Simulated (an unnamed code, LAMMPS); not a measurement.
# Gaps and forces of liquid aqueous ZnCl2 at 298 K (333 atoms) up the ladder of functionals, part 2 of 3

What does exact exchange change in liquid aqueous ZnCl2 at 298 K (333 atoms)?

unnamed code; Kohn-Sham DFT, PBE, PAW (set soft_2), plane waves.

The cell: 109 O, 218 H, 2 Zn and 4 Cl. The network of contacts between molecules at the start is that of the classical potential that made the cell. The functional has no dispersion term. The density was typed from a rule of thumb and may lie off the real one at this temperature. Only the Γ point is sampled, in a cell whose shortest periodic width is 15 Å.

So far. Step 3 (Plane-wave single point): The r.m.s. force component of 0.57 eV/Å and the pressure of -1.2 GPa set the scale for the differences below.

**4. Functional HSE06**

HSE06 mixes in a quarter of exact exchange at short range, which counters self-interaction, at a higher cost.

This step: Kohn-Sham DFT, HSE06, PAW (set soft_2), plane waves (unnamed code).

The input, input.yaml:

```yaml
crystal:
  lattice:
    - [14.93349, 0.0, 0.0]
    - [0.0, 14.93349, 0.0]
    - [0.0, 0.0, 14.93349]
  atoms:
    [... the 333 atom lines of step 3 ...]
kpoints:
  mp_grid: { grid: [1, 1, 1] }
hamiltonian:
  xc: hse06
scf:
  occupations: { method: fixed }
output:
  forces: true
  stress: true
  populations: true
  dos:
    method: { smearing: { sigma: 0.08 } }
    de: 0.1
    projected: { site_lists: { Cl: [Cl], H: [H], O: [O], Zn: [Zn] } }
  eigenvalues: true
```

The run is started by

```
$ dft run input.yaml --threads 6 --pin off --max-ram 102400MiB --backend cuda --events-out ev --progress --plain --runs-dir out
```

What it wrote:

```text
Warning: output.stress: scf.convergence.dr2_threshold = 1e-7 eV (the SCF's general default) is looser than the 1.6e-9 eV advised for a printed stress (1e-10 eV for each atom of the cell: 333, of which 16 are counted). What an SCF threshold leaves in a stress goes as its square root, and in the free energy as the threshold itself, and one threshold admits the most on a small cell: [...]
Warning: output.stress: scf.exx.energy_threshold = 1e-6 eV is looser than the 1.6e-7 eV advised for a stress under a hybrid functional (1e-8 eV for each atom of the cell: 333, of which 16 are counted). Every SCF of the exchange loop can meet its threshold on dr2 while the loop round them stops early: [...]
[...]
davidson cushion auto → on  (no smearing: the cushion is to keep the highest requested band from converging to the state above it; pin scf.eigensolver.cushion to override)
[...]
GPU FFT provider: cuFFT
GPU libraries: cuBLAS 13.8.2, cuFFT 12.4.0, cuSOLVER 12.3.4
Crystal: 333 atoms, lattice volume = 3330.305 Å³
Basis set: ecut = 420 eV, 65117 PW (Γ), exchange–correlation on 200×200×200 points (8 copies of the dense FFT grid, shifted against one another)
Bands: 795, of which v1, the nominal top of the filled ones, is band 462 counted from 1 (461 counted from 0)
Symmetry: 1 space group operations
[...]
k-points: 1
[...]
GPU buffer pool allocated for 1000000 grid points (all kernels)
[...]
SCF iter   1: F=—  HF=-76315.929160 eV  |F-HF|=—  |Δ(HF+E_count)|=         —  Δρ=2.85e-3  dr2=3.96e-1  ethr=1.77e-3  ⟨swp⟩=9.0  Hψ=5413  notcnv=0  reapply=1
[...]
SCF iter   5: F=-76315.686802 eV  HF=-76315.686888 eV  |F-HF|=8.55e-5  |Δ(HF+E_count)|=   1.06e-3  Δρ=9.96e-5  dr2=1.76e-4  ethr=1.63e-7  ⟨swp⟩=4.0  Hψ=2517  notcnv=0
SCF 1 stopped early in 5 iterations: F = -76315.686802 eV  dr2 = 1.76e-4
[...]
GPU FFT provider: cuFFT
GPU libraries: cuBLAS 13.8.2, cuFFT 12.4.0, cuSOLVER 12.3.4
[...]
GPU buffer pool allocated for 1000000 grid points (all kernels)
[...]
Exchange kernel: α = 0.2500, screened, ω = 0.2079 Å⁻¹, Wigner–Seitz truncation, v(0) = 1027.1636 eV·Å³, q-mesh 1×1×1, nearest image of the exchange supercell L = 14.93 Å, pair-density grid 72×72×72, without the augmentation charges, whose exchange is taken in its separable form (sized by the pseudopotential files, [...]
Frozen-core exchange: fock
SCF iter   1: F=—  HF=-76301.053631 eV  |F-HF|=—  |Δ(HF+E_count)|=         —  Δρ=6.23e-3  dr2=8.38e-1  ethr=1.91e-7  ⟨swp⟩=10.0  Hψ=5915  notcnv=0  reapply=1
[...]
iter 6 solved again at ethr=4.85e-9 eV; its pass at ethr=1.02e-7 eV (dr2=4.48e-5 eV) is discarded
SCF iter   6: F=-76301.036551 eV  HF=-76301.036586 eV  |F-HF|=3.50e-5  |Δ(HF+E_count)|=   3.26e-4  Δρ=4.71e-5  dr2=4.83e-5  ethr=4.85e-9  ⟨swp⟩=3.0  Hψ=3949  notcnv=0
SCF 2 stopped early in 6 iterations: F = -76301.036551 eV  dr2 = 4.83e-5
  Residual-converged pass: ⟨swp⟩=3.0  Hψ=1647  notcnv=0  max |occ|·‖R‖ = 5.2e-6 eV (tolerance 6.7e-6 eV)  dr2=4.88e-5  dr2_onsite=5.15e-6  max |Δocc| = 0.0e0
[...]
hybrid outer 1: dexx = +2.972e-1 eV, tail = 4.06e-4 eV
GPU FFT provider: cuFFT
GPU libraries: cuBLAS 13.8.2, cuFFT 12.4.0, cuSOLVER 12.3.4
GPU buffer pool allocated for 1000000 grid points (all kernels)
[...]
Frozen-core exchange: fock
SCF iter   1: F=—  HF=-76301.033274 eV  |F-HF|=—  |Δ(HF+E_count)|=         —  Δρ=2.59e-5  dr2=1.10e-5  ethr=2.20e-7  ⟨swp⟩=7.0  Hψ=1967  notcnv=0
[...]
SCF iter   5: F=-76301.033280 eV  HF=-76301.033280 eV  |F-HF|=2.91e-9  |Δ(HF+E_count)|=   3.62e-8  Δρ=5.04e-7  dr2=8.20e-9  ethr=1.30e-11  ⟨swp⟩=3.0  Hψ=1982  notcnv=0
SCF 3 converged in 5 iterations: F = -76301.033280 eV  dr2 = 8.20e-9
[...]
hybrid outer 2: dexx = +5.419e-6 eV, tail = 6.79e-8 eV, Δε = 2.26e-3 eV (about 3.30e-5 eV left of the loop's levels), ΔF = 3.34e-3 eV/Å (tail 2.32e-4)
hybrid SCF converged: 2 outer / 11 inner (+5 warm-up), last move |dexx| = 5.42e-6 eV, tail = 6.79e-8 eV
Stability not checked: this state was not tested for a lower state beside it, because the functional holds exact exchange (a hybrid, or Hartree-Fock), whose exchange loop this test does not read (fock_operator; see scf.lower_state_search)
Free energy (F): -76301.033280 eV
Frozen-core exchange: fock
[...]
Internal energy: -76301.033280 eV  (E = F + TS)
E sigma→0 (E₀):  -76301.033280 eV
Fermi energy:    -3.044687 eV
[...]
Σ components = -76301.033280   (vs F -76301.033280, Δ=1.46e-11)
--- Forces (eV/Å), atoms counted from 1 ---
  atom   1  O      1.45838071    -0.03378421     0.34320538
  atom   2  H     -0.52640536     1.51006927     0.89452266
  atom   3  H     -0.71142437    -1.51594320    -1.03736551
  atom   4  O     -0.09785540    -0.31447840     0.53909163
[...]
atom 333  Cl    -0.18533388    -0.19249440     0.02101536
  max |Σ_I F_I| component: 4.77e-4 eV/Å
--- Stress (GPa, compression-positive) ---
       -2.935922       0.123302       0.652426
        0.123302      -3.377067       0.194724
        0.652426       0.194724      -4.293352
  P = ⅓ Tr σ = -3.5354 GPa (-35.354 kbar)
--- Band table (eV) ---
[...]
--- Löwdin populations: 333 sites ---
  site symbol       q [e]
     0      O      6.6843
     1      H      0.5837
     2      H      0.5890
[...]
332     Cl      7.5752
  spilling = 0.010526 (of n_electrons = 924.000000)
```

Run time: 2.2 min. Hardware: 1 × NVIDIA H100 80GB HBM3 with 6 threads of AMD EPYC 7R13 (Zen 3), shared host; peak memory 13 GiB; 9.1 min of CPU time.

That memory is the host's; the program planned up to 11.8 GiB on the GPU.

The program notes that the exchange threshold is loose for the stress and the SCF threshold is loose for the stress.

Forces differ from the reference by 350 meV/Å r.m.s., 61 % of their size; the pressure by -2.3 GPa and the gap by +2.1 eV. It took 2.2 min and 16 cycles; the reference's time can't be set against it, since the two runs asked for unlike analyses.

Read from the output:

| Item | Value |
| --- | --- |
| free energy | -76301.0333 eV |
| free energy per atom | -229.1322 eV/atom |
| SCF cycles | 16 |
| pressure | -3.535 GPa |
| r.m.s. force component | 0.8419 eV/Å |
| longest force | 3.876 eV/Å |
| Fermi energy | -3.045 eV |
| gap (highest filled to lowest empty level) | 5.567 eV |
| spilling of the projection | 0.01053 |

Length of the force by element and coordination:

| element | coordination | atoms | mean length of the force (eV/Å) | spread | least | most |
| --- | --- | --- | --- | --- | --- | --- |
| Cl | all | 4 | 0.408 | 0.118 | 0.268 | 0.591 |
| H | all | 218 | 1.42 | 0.343 | 0.526 | 2.11 |
| O | all | 109 | 1.33 | 0.668 | 0.303 | 3.88 |
| O | 2 | 97 | 1.12 | 0.309 | 0.303 | 1.78 |
| O | 3 | 12 | 2.99 | 0.405 | 2.42 | 3.88 |
| Zn | all | 2 | 0.726 | 0.569 | 0.157 | 1.29 |

Löwdin charges by element and coordination (they lack the spilled electrons, 0.029 e an atom on average):

```
element  coordination  atoms  mean charge (e)  spread   least    most
     Cl           all      4           -0.558  0.0288  -0.596  -0.527
      H           all    218            0.398  0.0111   0.363   0.429
      O           all    109           -0.716  0.0252  -0.791  -0.666
      O             2     97           -0.710  0.0196  -0.756  -0.666
      O             3     12           -0.762  0.0176  -0.791  -0.724
     Zn           all      2             1.58  4.0e-4    1.58    1.58
```

Density of states as counts of states in windows of 1 eV (from the Fermi level), total and the larger projections:

| from (eV) | to (eV) | total | O p | H s |
| --- | --- | --- | --- | --- |
| -10 | -9 | 0.0 | 0.0 | 0.0 |
| -9 | -8 | 31.7 | 21.8 | 9.2 |
| -8 | -7 | 114.0 | 78.7 | 32.6 |
| -7 | -6 | 75.9 | 53.2 | 20.4 |
| -6 | -5 | 17.2 | 10.8 | 1.7 |
| -5 | -4 | 64.9 | 50.4 | 6.1 |
| -4 | -3 | 88.5 | 66.4 | 5.3 |
| -3 | -2 | 76.9 | 69.4 | 2.1 |
| -2 | -1 | 152.4 | 142.0 | 0.8 |
| -1 | 0 | 75.4 | 56.1 | 0.5 |
| 0 | 1 | 1.3 | 1.0 | 0.0 |
| 1 | 5 | 0.0 | 0.0 | 0.0 |

The curve was stored every 0.10 eV, coarse against its broadening of 0.08 eV, so these counts are rough.

With fixed occupations the program's Fermi level is the highest filled level; weight inside the gap is the broadening of levels at its edges.

Between -22 and -10 eV lie 226 more states.

The levels nearest the highest filled one (over half full), pooled over k-points and spins:

| level less the highest filled one (eV) | occupation |
| --- | --- |
| -0.351 | 2 |
| -0.270 | 2 |
| -0.227 | 2 |
| -0.143 | 2 |
| -0.0455 | 2 |
| 0 | 2 |
| 5.57 | 0 |
| 6.39 | 0 |
| 6.50 | 0 |
| 6.54 | 0 |
| 6.61 | 0 |
| 6.72 | 0 |

**5. Functional r2SCAN (500 eV)**

The meta-GGA r2SCAN uses the kinetic energy density as well as the density and its gradient. Besides, the cutoff goes from 420 to 500 eV.

This step: Kohn-Sham DFT, r2SCAN, PAW (set soft_2), plane waves (unnamed code).

Changes to input.yaml since step 4:

```diff
@@ -10,3 +10,3 @@
 hamiltonian:
-  xc: hse06
+  xc: r2scan
 scf:
```

What it wrote:

```text
[...]
GPU FFT provider: cuFFT
GPU libraries: cuBLAS 13.8.2, cuFFT 12.4.0, cuSOLVER 12.3.4
Crystal: 333 atoms, lattice volume = 3330.305 Å³
Basis set: ecut = 500 eV, 84727 PW (Γ), exchange–correlation on 480×480×480 points (64 copies of the dense FFT grid, shifted against one another)
Bands: 795, of which v1, the nominal top of the filled ones, is band 462 counted from 1 (461 counted from 0)
Symmetry: 1 space group operations
[...]
k-points: 1
[...]
GPU buffer pool allocated for 1728000 grid points (all kernels)
[...]
SCF iter   1: F=—  HF=-76481.130750 eV  |F-HF|=—  |Δ(HF+E_count)|=         —  Δρ=6.17e-3  dr2=1.16e0  dr2_τ=1.41e1  ethr=1.77e-3  ⟨swp⟩=5.0  Hψ=2782  notcnv=0  defer=330
[...]
SCF iter   9: F=—  HF=-76476.167080 eV  |F-HF|=—  |Δ(HF+E_count)|=   4.49e-6  Δρ=2.71e-6  dr2=2.24e-7  dr2_τ=1.97e-8  ethr=1.96e-10  ⟨swp⟩=2.0  Hψ=910  notcnv=0  defer=327
SCF iter  10: F=-76476.167080 eV  HF=-76476.167080 eV  |F-HF|=9.43e-9  |Δ(HF+E_count)|=   3.85e-7  Δρ=1.57e-6  dr2=6.21e-8  dr2_τ=5.14e-9  ethr=1.08e-11  ⟨swp⟩=16.0  Hψ=6295  notcnv=0
SCF 1 converged in 10 iterations: F = -76476.167080 eV  dr2 = 6.21e-8
[...]
SCF converged after 10 iterations
Free energy (F): -76476.167080 eV
[...]
Internal energy: -76476.167080 eV  (E = F + TS)
E sigma→0 (E₀):  -76476.167080 eV
Fermi energy:    -1.784733 eV
[...]
Σ components = -76476.167080   (vs F -76476.167080, Δ=0.00e0)
--- Forces (eV/Å), atoms counted from 1 ---
  atom   1  O      1.25547827    -0.01486045     0.34965580
  atom   2  H     -0.41338515     1.40871787     0.81543071
  atom   3  H     -0.59687415    -1.39359949    -0.98347150
  atom   4  O     -0.13482823    -0.16518410     0.48426112
[...]
atom 333  Cl    -0.16766127    -0.17623795     0.01304674
  max |Σ_I F_I| component: 1.21e-4 eV/Å
--- Stress (GPa, compression-positive) ---
       -2.971104       0.115109       0.650918
        0.115107      -3.443244       0.201127
        0.650918       0.201124      -4.316210
  P = ⅓ Tr σ = -3.5769 GPa (-35.769 kbar)
--- Band table (eV) ---
[...]
--- Löwdin populations: 333 sites ---
  site symbol       q [e]
     0      O      6.6813
     1      H      0.5864
     2      H      0.5921
[...]
332     Cl      7.5609
  spilling = 0.010370 (of n_electrons = 924.000000)
```

It took 12 s on 1 × NVIDIA H100 80GB HBM3 with 6 threads; peak memory 2.3 GiB.

That memory is the host's; the program planned up to 10.7 GiB on the GPU.

Forces differ from the reference by 260 meV/Å r.m.s., 46 % of their size; the pressure by -2.3 GPa and the gap by +0.50 eV. It took 12 s and 10 cycles; the reference's time can't be set against it, since the two runs asked for unlike analyses.

**6. Functional LDA**

LDA has no gradient correction and tends to overbind.

This step: Kohn-Sham DFT, LDA, PAW (set soft_2), plane waves (unnamed code).

Changes to input.yaml since step 5:

```diff
@@ -10,3 +10,3 @@
 hamiltonian:
-  xc: r2scan
+  xc: lda
 scf:
```

What it wrote:

```text
[...]
GPU FFT provider: cuFFT
GPU libraries: cuBLAS 13.8.2, cuFFT 12.4.0, cuSOLVER 12.3.4
Crystal: 333 atoms, lattice volume = 3330.305 Å³
Basis set: ecut = 420 eV, 65117 PW (Γ)
Bands: 795, of which v1, the nominal top of the filled ones, is band 462 counted from 1 (461 counted from 0)
Symmetry: 1 space group operations
[...]
k-points: 1
[...]
GPU buffer pool allocated for 1000000 grid points (all kernels)
[...]
SCF iter   1: F=—  HF=-74643.172094 eV  |F-HF|=—  |Δ(HF+E_count)|=         —  Δρ=7.95e-3  dr2=1.73e0  ethr=1.77e-3  ⟨swp⟩=4.0  Hψ=2744  notcnv=0  defer=326
[...]
SCF iter   9: F=—  HF=-74642.574431 eV  |F-HF|=—  |Δ(HF+E_count)|=   1.43e-6  Δρ=2.64e-6  dr2=2.86e-7  ethr=3.36e-10  ⟨swp⟩=2.0  Hψ=920  notcnv=0  defer=326
SCF iter  10: F=-74642.574432 eV  HF=-74642.574432 eV  |F-HF|=5.09e-9  |Δ(HF+E_count)|=   4.41e-7  Δρ=1.75e-6  dr2=9.11e-8  ethr=1.08e-11  ⟨swp⟩=16.0  Hψ=5636  notcnv=0
SCF 1 converged in 10 iterations: F = -74642.574432 eV  dr2 = 9.11e-8
[...]
SCF converged after 10 iterations
Free energy (F): -74642.574432 eV
[...]
Internal energy: -74642.574432 eV  (E = F + TS)
E sigma→0 (E₀):  -74642.574432 eV
Fermi energy:    -1.603082 eV
[...]
Σ components = -74642.574432   (vs F -74642.574432, Δ=0.00e0)
--- Forces (eV/Å), atoms counted from 1 ---
  atom   1  O      0.54434981    -0.11471861     0.41214459
  atom   2  H     -0.12062392     0.94336949     0.48764842
  atom   3  H     -0.32691673    -0.87814944    -0.78137444
  atom   4  O     -0.17467423     0.57520603     0.33604280
[...]
atom 333  Cl    -0.24593699    -0.24235115     0.10022417
  max |Σ_I F_I| component: 3.64e-4 eV/Å
--- Stress (GPa, compression-positive) ---
       -2.672395       0.079310       0.485025
        0.079310      -3.027722       0.220660
        0.485025       0.220660      -3.774783
  P = ⅓ Tr σ = -3.1583 GPa (-31.583 kbar)
--- Band table (eV) ---
[...]
--- Löwdin populations: 333 sites ---
  site symbol       q [e]
     0      O      6.6722
     1      H      0.5898
     2      H      0.5947
[...]
332     Cl      7.5173
  spilling = 0.010207 (of n_electrons = 924.000000)
```

Elapsed: 9.1 s, on 1 × NVIDIA H100 80GB HBM3 with 6 threads; peak memory 1.6 GiB.

That memory is the host's; the program planned up to 8.6 GiB on the GPU.

Forces differ from the reference by 200 meV/Å r.m.s., 35 % of their size; the pressure by -1.9 GPa and the gap by -0.34 eV.

**7. Functional PBE0**

PBE0 mixes in a quarter of exact exchange at all ranges.

This step: Kohn-Sham DFT, PBE0, PAW (set soft_2), plane waves (unnamed code).

Changes to input.yaml since step 6:

```diff
@@ -10,3 +10,3 @@
 hamiltonian:
-  xc: lda
+  xc: pbe0
 scf:
```

What it wrote:

```text
[...]
GPU FFT provider: cuFFT
GPU libraries: cuBLAS 13.8.2, cuFFT 12.4.0, cuSOLVER 12.3.4
Crystal: 333 atoms, lattice volume = 3330.305 Å³
Basis set: ecut = 420 eV, 65117 PW (Γ), exchange–correlation on 200×200×200 points (8 copies of the dense FFT grid, shifted against one another)
Bands: 795, of which v1, the nominal top of the filled ones, is band 462 counted from 1 (461 counted from 0)
Symmetry: 1 space group operations
[...]
k-points: 1
[...]
GPU buffer pool allocated for 1000000 grid points (all kernels)
[...]
SCF iter   1: F=—  HF=-76315.914320 eV  |F-HF|=—  |Δ(HF+E_count)|=         —  Δρ=2.85e-3  dr2=3.96e-1  ethr=1.77e-3  ⟨swp⟩=9.0  Hψ=5412  notcnv=0  reapply=1
[...]
SCF iter   5: F=-76315.672004 eV  HF=-76315.672089 eV  |F-HF|=8.51e-5  |Δ(HF+E_count)|=   1.06e-3  Δρ=9.96e-5  dr2=1.76e-4  ethr=1.62e-7  ⟨swp⟩=4.0  Hψ=2513  notcnv=0
SCF 1 stopped early in 5 iterations: F = -76315.672004 eV  dr2 = 1.76e-4
[...]
GPU FFT provider: cuFFT
GPU libraries: cuBLAS 13.8.2, cuFFT 12.4.0, cuSOLVER 12.3.4
[...]
GPU buffer pool allocated for 1000000 grid points (all kernels)
[...]
Exchange kernel: α = 0.2500, full range, Wigner–Seitz truncation, v(0) = 7643.0290 eV·Å³, q-mesh 1×1×1, nearest image of the exchange supercell L = 14.93 Å, pair-density grid 72×72×72, without the augmentation charges, whose exchange is taken in its separable form (sized by the pseudopotential files, [...]
Frozen-core exchange: fock
SCF iter   1: F=—  HF=-76312.211645 eV  |F-HF|=—  |Δ(HF+E_count)|=         —  Δρ=5.94e-3  dr2=7.71e-1  ethr=1.90e-7  ⟨swp⟩=10.0  Hψ=5915  notcnv=0  reapply=1
[...]
SCF iter   6: F=-76312.348028 eV  HF=-76312.348087 eV  |F-HF|=5.91e-5  |Δ(HF+E_count)|=   4.68e-4  Δρ=5.99e-5  dr2=8.36e-5  ethr=7.63e-9  ⟨swp⟩=3.0  Hψ=3955  notcnv=0
SCF 2 stopped early in 6 iterations: F = -76312.348028 eV  dr2 = 8.36e-5
[...]
hybrid outer 1: dexx = +3.966e-1 eV, tail = 5.18e-4 eV
GPU FFT provider: cuFFT
GPU libraries: cuBLAS 13.8.2, cuFFT 12.4.0, cuSOLVER 12.3.4
GPU buffer pool allocated for 1000000 grid points (all kernels)
[...]
Frozen-core exchange: fock
SCF iter   1: F=—  HF=-76312.345299 eV  |F-HF|=—  |Δ(HF+E_count)|=         —  Δρ=3.21e-5  dr2=1.13e-5  ethr=2.80e-7  ⟨swp⟩=7.0  Hψ=1949  notcnv=0
[...]
SCF iter   5: F=—  HF=-76312.345310 eV  |F-HF|=—  |Δ(HF+E_count)|=   1.32e-8  Δρ=1.15e-6  dr2=3.83e-8  ethr=9.88e-12  ⟨swp⟩=4.0  Hψ=2462  notcnv=0
SCF iter   6: F=-76312.345310 eV  HF=-76312.345310 eV  |F-HF|=4.07e-10  |Δ(HF+E_count)|=   1.19e-8  Δρ=1.53e-7  dr2=1.36e-9  ethr=9.72e-12 (applied; sched 3.71e-12)  ⟨swp⟩=3.0  Hψ=1754  notcnv=0
SCF 3 converged in 6 iterations: F = -76312.345310 eV  dr2 = 1.36e-9
[...]
the search or the solves at the SCF's close seem to have found levels that the self-consistency loop had missed (the run counts 1). By its estimate they hold under 1e-12 electrons; where the run keeps them, the occupations were computed again with them
[...]
Free energy (F): -76312.345310 eV
Frozen-core exchange: fock
[...]
Internal energy: -76312.345310 eV  (E = F + TS)
E sigma→0 (E₀):  -76312.345310 eV
Fermi energy:    -3.455762 eV
[...]
Σ components = -76312.345310   (vs F -76312.345310, Δ=0.00e0)
--- Forces (eV/Å), atoms counted from 1 ---
  atom   1  O      1.46106547    -0.03351834     0.34270225
  atom   2  H     -0.52880565     1.50986798     0.89353763
  atom   3  H     -0.71445635    -1.51585715    -1.03774345
  atom   4  O     -0.09654431    -0.31511983     0.53833317
[...]
atom 333  Cl    -0.18514915    -0.19408615     0.02195855
  max |Σ_I F_I| component: 5.18e-4 eV/Å
--- Stress (GPa, compression-positive) ---
       -2.957768       0.123373       0.652187
        0.123373      -3.398318       0.194457
        0.652187       0.194457      -4.315308
  P = ⅓ Tr σ = -3.5571 GPa (-35.571 kbar)
--- Band table (eV) ---
[...]
--- Löwdin populations: 333 sites ---
  site symbol       q [e]
     0      O      6.6844
     1      H      0.5836
     2      H      0.5889
[...]
332     Cl      7.5762
  spilling = 0.010516 (of n_electrons = 924.000000)
```

The job ended after 2.5 min (1 × NVIDIA H100 80GB HBM3 with 6 threads; peak memory 13 GiB).

That memory is the host's; the program planned up to 11.8 GiB on the GPU.

Forces differ from the reference by 351 meV/Å r.m.s., 62 % of their size; the pressure by -2.3 GPa and the gap by +2.8 eV. It took 2.5 min and 17 cycles; the reference's time can't be set against it, since the two runs asked for unlike analyses.

(Part 2 of 3 ends here.)

[Logs are printed without paths, hosts, clocks, repeated set-up lines and the standing remarks that a program may print on its own settings, such as how far it seeks lower states.]

[Hosts, paths, dates, database ids (printed as entryN), source tags and the programs' standing remarks are cut or masked in the printed files.]
